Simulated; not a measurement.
Computed results, one entry a study.

CdH3Pd: relaxing a made-up structure. It takes space group Pm-3m (No. 221, cubic). Conventional cell: a = 3.613 Å, b = 3.613 Å, c = 3.613 Å, α = 90.00°, β = 90.00°, γ = 90.00°. Nearest to Cd lie 12 H at 2.55 Å. Pd has 6 H at 1.81 Å nearest. Nearest to H lie 2 Pd at 1.81 Å. Farther neighbours are not listed. The calculation used DFT, PBEsol, plane-wave PAW, files of the set soft_1, scalar-relativistic, no spin, cell and ions relaxed at zero pressure; PAW set soft_1, with cutoff 420 eV, 8×8×8 k-mesh, Fermi-Dirac occupations, smearing width 0.05 eV, PAW set soft 1. The space group, relaxed is Pm-3m and the conventional cell is a = 3.613, b = 3.613, c = 3.613 Å; α = 90.0°, β = 90.0°, γ = 90.0°. The volume per atom is 9.43 Å³ (guess 8.70). It took 1 run, 3.3 s in all on 4 threads of Arm Neoverse V2, shared host (the runs of this entry). CdH3Pd relaxes to Pm-3m with a = 3.613, b = 3.613 and c = 3.613 Å. The guessed volume was 8 % too small. The runs have no spin, and magnetism wasn't tested.

```xyz
5
Lattice="3.6126 0.0000 0.0000 0.0000 3.6126 0.0000 0.0000 0.0000 3.6126" Properties=species:S:1:pos:R:3 pbc="T T T"
Cd    1.8063    1.8063    1.8063
Pd    0.0000    0.0000    0.0000
H     0.0000    0.0000    1.8063
H     0.0000    1.8063    0.0000
H     1.8063    0.0000    0.0000
```

[Logs are printed without paths, hosts, clocks, repeated set-up lines and the standing remarks that a program may print on its own settings, such as how far it seeks lower states.]

[Hosts, paths, dates, database ids (printed as entryN), source tags and the programs' standing remarks are cut or masked in the printed files.]
